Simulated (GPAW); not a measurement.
Computed results, one entry a study.

```
! title: STM contrast on 2H-CrSSe monolayer
! method: GPAW, PAW setups; slab in vacuum (and 1 further level or step)
! program: GPAW 26.7.0
! settings of one run: mode pw, cutoff 400 eV, PBE, k mesh (12, 12), fermi-dirac smearing, smearing width 0.05 eV, nbands 160, dipole on, probe 4.8 Å, height 3 Å, vac 7 Å, STM (-1, 1) V
! cost: 3 runs, 12 min in all on 1 thread of Arm Neoverse N1, shared host (the runs of this entry)
! notes: This run has no spin polarisation, although Cr can carry a moment. The levels nearest the Fermi level on the mesh lie 0.824 eV apart, so the slab is gapped there: the smearing puts the Fermi level inside the gap, and from either face the ionisation energy is the work function plus 0.44 eV. Both are Kohn-Sham levels on the mesh, and semilocal gaps are too small, so the affinity tends to come out too large and the ionisation energy too small. The images are of Tersoff-Hamann type: an s-wave tip, no tip-sample forces, heights closer than in a microscope. The relaxation of atoms and cell ran in a fully periodic cell without the dipole layer, so the atoms of this polar layer felt a small spurious field. The runs had no spin polarisation, so a magnetic state, which thin layers of d-metal atoms can have, wasn’t tested. The layer’s cell and atoms come from the relaxation; spin-orbit coupling and temperature are left out.
! work function, upper and lower face (Fermi level placed in the gap by the smearing): 5.564 and 4.734 eV
! ionisation energy from the upper face (highest filled level on the mesh): 6.00 eV
! electron affinity from the upper face (lowest empty Kohn-Sham level on the mesh): 5.18 eV
! dipole along the normal: -0.0387 e Å
! corrugation at -1 V: 0.269 Å
! corrugation at 1 V: 0.140 Å
CELL_PARAMETERS angstrom
3.12867 0.00000 0.00000
-1.56434 2.70951 0.00000
0.00000 0.00000 17.04820
ATOMIC_POSITIONS crystal
Se 0.33333 0.66667 0.41060
Cr 0.00000 0.00000 0.50539
S 0.33333 0.66667 0.58940
```

[Logs are printed without paths, hosts, clocks, repeated set-up lines and the standing remarks that a program may print on its own settings, such as how far it seeks lower states.]

[Hosts, paths, dates, database ids (printed as entryN), source tags and the programs' standing remarks are cut or masked in the printed files.]
